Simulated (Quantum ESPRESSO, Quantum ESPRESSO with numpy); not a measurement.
# Carriers in SnI2 (invented, fluorite type), part 6 of 6

Aim: where do the bands of SnI2 (invented, fluorite type) have their extrema, how heavy are electrons and holes, and what Seebeck coefficient follows?

Quantum ESPRESSO 7.5; DFT PBEsol, scalar-relativistic, plane waves, PseudoDojo norm-conserving pseudopotentials.

So far. Step 6 (Bands along a path): On this path the gap is indirect, 1.31 eV, with the valence top at X and the conduction bottom between Γ and X. The least direct gap is 1.71 eV. Step 9 (Effective masses): The refined gap is 1.306 eV, 43 meV under the value on the ground-state mesh, which misses an extremum. Spin–orbit coupling is left out, and with these heavy atoms it can move the edges and change the masses.

**10. Transport from the interpolated bands**

The bands are interpolated by star functions and summed on a fine mesh. With rigid bands and one relaxation time τ, the Seebeck coefficient is free of τ and the conductivities scale with it.

This step: DFT PBEsol, scalar-relativistic, plane waves, PseudoDojo norm-conserving pseudopotentials (Quantum ESPRESSO with numpy post-processing).

Numbers from this step:

```yaml
hole_density_of_states_mass_at_300_k: 2.46 m_e, all valleys
electron_density_of_states_mass_at_300_k: 1.21 m_e, all valleys; rough where light
gap_used: 1.306 eV
```

Rigid bands, constant relaxation time; rows that the mesh does not resolve are left out; x, y and z agree. Transport, by row, the first 40 of 48 rows:

```
T (K)  doping (cm^-3, + holes)  mu - E_VBM (eV)  S x (uV/K)  sigma/tau x (1/(Ω m s))  kappa_e/tau x (W/(m K s))  S² sigma/tau x (W/(m K² s))  R_H, B along z (cm³/C)  Lorenz number (1e-8 V²/K²)  conductivity mass (m_e)  minority/majority carriers  mean S with tau ~ 1/DOS (uV/K)
  300                 -1.00e21            1.567       -38.6                  7.25e19                    5.01e14                      1.08e11                -0.00567                        2.31                    0.389                    4.60e-28                           -12.5
  300                 -3.00e20            1.425       -89.4                  2.26e19                    1.50e14                      1.80e11                 -0.0192                        2.22                    0.375                    3.70e-25                             -62
  300                 -1.00e20            1.359      -146.2                  7.91e18                    5.15e13                      1.69e11                 -0.0586                        2.17                    0.356                    1.50e-23                           -93.4
  300                 -3.00e19            1.311      -227.2                  2.51e18                    1.56e13                      1.29e11                  -0.197                        2.07                    0.337                    3.10e-22                          -162.5
  300                 -1.00e19            1.277      -313.8                  8.55e17                    5.20e12                      8.42e10                  -0.591                        2.03                    0.329                    3.40e-21                          -245.7
  300                 -3.00e18            1.244      -414.5                  2.59e17                    1.56e12                      4.45e10                   -1.97                        2.01                    0.327                    4.10e-20                          -345.2
  300                 -1.00e18            1.215      -508.2                  8.65e16                    5.20e11                      2.23e10                   -5.92                           2                    0.326                    3.70e-19                          -438.7
  300                 -1.00e17            1.155      -706.3                  8.66e15                    5.20e10                       4.32e9                   -59.2                           2                    0.325                    3.80e-17                          -636.5
  300                  1.00e17           0.1777       817.6                  4.10e15                    2.26e10                       2.74e9                      29                        1.84                    0.688                    3.80e-17                           771.9
  300                  1.00e18           0.1181       619.3                  4.10e16                    2.26e11                      1.57e10                     2.9                        1.84                    0.688                    3.80e-19                           573.6
  300                  3.00e18           0.0895       524.7                  1.23e17                    6.79e11                      3.38e10                   0.966                        1.84                    0.688                    4.20e-20                           479.3
  300                  1.00e19           0.0578       421.4                  4.10e17                    2.27e12                      7.28e10                    0.29                        1.85                    0.687                    3.60e-21                           376.5
  300                  3.00e19           0.0277         328                  1.23e18                    6.87e12                      1.33e11                  0.0962                        1.86                    0.686                    3.80e-22                           284.6
  300                  1.00e20          -0.0094       228.3                  4.13e18                    2.36e13                      2.15e11                  0.0286                         1.9                    0.682                    2.70e-23                           188.4
  300                  3.00e20          -0.0545       144.6                  1.25e19                    7.59e13                      2.61e11                 0.00934                        2.03                    0.676                    1.60e-24                           108.4
  300                  1.00e21          -0.1369        75.7                  4.08e19                    2.76e14                      2.34e11                 0.00257                        2.25                     0.69                    2.00e-26                            43.7
  600                 -1.00e21            1.555       -77.5                  6.91e19                    8.92e14                      4.15e11                -0.00572                        2.15                    0.408                    2.50e-14                           -37.7
  600                 -3.00e20            1.406      -150.5                  2.23e19                    2.64e14                      5.04e11                 -0.0192                        1.97                     0.38                    1.50e-12                          -106.6
  600                 -1.00e20             1.32      -230.1                  7.62e18                    8.85e13                      4.04e11                  -0.058                        1.94                     0.37                    2.40e-11                          -174.1
  600                 -3.00e19            1.247      -326.4                  2.33e18                    2.68e13                      2.48e11                  -0.194                        1.92                    0.363                    3.30e-10                          -263.8
  600                 -1.00e19            1.187      -418.7                  7.80e17                    8.95e12                      1.37e11                  -0.584                        1.91                    0.361                     3.10e-9                            -354
  600                 -3.00e18            1.124      -521.5                  2.35e17                    2.69e12                      6.38e10                   -1.95                        1.91                     0.36                     3.50e-8                          -456.1
  600                 -1.00e18            1.067        -616                  7.82e16                    8.96e11                      2.97e10                   -5.84                        1.91                     0.36                     3.20e-7                          -550.3
  600                 -1.00e17           0.9473      -814.2                  7.83e15                    9.02e10                       5.19e9                   -58.4                        1.92                     0.36                     3.20e-5                          -748.5
  600                  1.00e17           0.4125       908.7                  4.07e15                    4.81e10                       3.36e9                    26.8                        1.97                    0.693                     3.20e-5                           854.1
  600                  1.00e18           0.2934       710.5                  4.07e16                    4.71e11                      2.05e10                    2.68                        1.93                    0.693                     3.20e-7                           656.2
  600                  3.00e18           0.2364       615.9                  1.22e17                    1.41e12                      4.63e10                   0.893                        1.93                    0.693                     3.60e-8                           561.6
  600                  1.00e19           0.1738       512.3                  4.07e17                    4.71e12                      1.07e11                   0.268                        1.93                    0.693                     3.20e-9                           458.1
  600                  3.00e19           0.1158       418.2                  1.22e18                    1.42e13                      2.13e11                  0.0891                        1.94                    0.693                    3.50e-10                           364.1
  600                  1.00e20           0.0495       316.3                  4.06e18                    4.78e13                      4.06e11                  0.0266                        1.96                    0.694                    2.90e-11                           262.5
  600                  3.00e20          -0.0187       227.1                  1.21e19                    1.47e14                      6.26e11                 0.00869                        2.02                    0.697                    2.60e-12                           173.5
  600                  1.00e21          -0.1172         142                  3.95e19                    5.15e14                      7.95e11                 0.00244                        2.18                    0.714                    1.10e-13                            87.6
  900                 -1.00e21            1.536      -111.7                  6.60e19                    1.19e15                      8.24e11                -0.00574                        2.01                    0.427                     1.40e-9                           -65.5
  900                 -3.00e20            1.372      -194.4                  2.14e19                    3.57e14                      8.07e11                 -0.0192                        1.86                    0.396                     4.00e-8                          -142.5
  900                 -1.00e20            1.264      -281.1                  7.28e18                    1.19e14                      5.75e11                 -0.0579                        1.82                    0.387                     4.80e-7                          -223.6
  900                 -3.00e19            1.162      -381.5                  2.21e18                    3.58e13                      3.21e11                  -0.193                        1.81                    0.383                     6.00e-6                          -321.1
  900                 -1.00e19            1.074      -475.1                  7.38e17                    1.20e13                      1.66e11                  -0.581                        1.81                    0.382                     5.60e-5                          -413.7
  900                 -3.00e18           0.9801      -577.8                  2.22e17                    3.82e12                      7.40e10                   -1.93                        1.92                    0.382                     6.20e-4                          -516.5
  900                 -1.00e18            0.895      -667.1                  7.45e16                    1.91e12                      3.31e10                   -5.74                        2.84                     0.38                      0.0056                            -609
  900                 -1.00e17           0.7421      -593.8                  1.19e16                    4.57e12                       4.21e9                   -30.2                        42.6                        -                        0.29                            -696
```

Mean of the diagonal. Table of Seebeck coefficient by p-type doping:

```
p-type doping (cm^-3)  300 K (μV/K)  600 K (μV/K)  900 K (μV/K)
               1.0e17           818           909           274
               1.0e18           619           710           750
               3.0e18           525           616           673
               1.0e19           421           512           572
               3.0e19           328           418           478
               1.0e20           228           316           375
               3.0e20           145           227           284
               1.0e21          75.7           142           191
```

The density of states has structure finer than the step of the table below, so its rows give means over 0.2 eV, whole bins alone (the curve runs from -1.5 to 2.8 eV). Peaks (eV: height): -1.00: 5.53, -0.86: 6.02, -0.52: 6.00.

Density of states against energy, zero at the valence-band maximum; means over each step:

```
energy (eV)  density of states (states/eV/cell)
       -1.4                                2.30
       -1.2                                3.18
       -1.0                                4.51
       -0.8                                4.68
       -0.6                                5.14
       -0.4                                4.13
       -0.2                                1.70
        0.0                               0.327
        0.2                                   0
        0.4                                   0
        0.6                                   0
        0.8                                   0
        1.0                                   0
        1.2                             0.00100
        1.4                               0.348
        1.6                               0.829
        1.8                                1.24
        2.0                                1.47
        2.2                                1.71
        2.4                                2.00
        2.6                                2.44
```

Settings: bands on 14×14×14 points, 692 star functions (5 a point), sums on 90×90×90; no shift of the gap.

The thermal density-of-states mass of electrons, 1.2 mₑ, agrees with 1.2 mₑ from the curvature and the valley count.

**11. Summary of results**

| Item | Value |
| --- | --- |
| gap | 1.306 eV, indirect |
| valence-band maximum | X |
| conduction-band minimum | Γ–X at 0.45 |
| electron masses (mₑ) | 0.253, 0.253, 0.758 |
| electron valleys | 6 |
| hole masses (mₑ) | 0.269, 2.49, 2.49 |
| hole valleys | 3 |
| Seebeck coefficient at 300 K, n-type 1e19 cm⁻³ (x, y, z) | -314, -314, -314 µV/K |
| Seebeck coefficient at 300 K, p-type 1e19 cm⁻³ (x, y, z) | 421, 421, 421 µV/K |

What this shows: SnI2 (invented, fluorite type) has an indirect gap of 1.31 eV at this level, from X to Γ–X at 0.45, with conductivity masses of 0.33 mₑ (from the curvature) for electrons and 0.67 mₑ for holes. The conduction valley is anisotropic: its heaviest mass is 3.0 times its lightest. At 1e20 cm⁻³ and 300 K the power factor over τ is larger for holes, by a factor of 1.3; equal relaxation times are assumed, which favours heavy bands. At low doping and high temperature, carriers excited across this gap cut the Seebeck coefficient and raise the Lorenz number. Between 1e17 and 1e18 cm⁻³ the Seebeck coefficient of holes falls by 198 µV/K, the (k/e) ln 10 = 198 µV/K a decade of a non-degenerate gas. Semilocal functionals usually give gaps that are too small, and light masses that are too light along with them. Spin–orbit coupling is left out, which can shift and split bands of the heavier elements. The structure was built on a prototype and is not known to exist; its stability against other structures was not tested.

Wall times in the study that this comes from, which may hold more runs than are used here (Quantum ESPRESSO's pw.x, PBEsol, SnI2, 3 atoms, cutoff 72 Ry), all on 4 MPI ranks of Arm Neoverse V1, shared host:

| run | k-mesh | dense mesh | runs | wall time |
| --- | --- | --- | --- | --- |
| SCF | 4×4×4 | – | 1 | 6.8 s |
| cell relaxation | 6×6×6 | – | 1 | 89 s |
| SCF | 6×6×6 | – | 1 | 18 s |
| states at fixed density | 14×14×14 | 14×14×14 | 1 | 59 s |
| bands at fixed density | – | – | 4 | 10 to 86 s each |

Each time is that of one step. Some steps read the files of earlier runs, which need not all be listed here.

[Launcher and loader lines and one remark on files are left out of these logs.]

[Logs are printed without paths, hosts, clocks, repeated set-up lines and the standing remarks that a program may print on its own settings, such as how far it seeks lower states.]

[Hosts, paths, dates, database ids (printed as entryN), source tags and the programs' standing remarks are cut or masked in the printed files.]
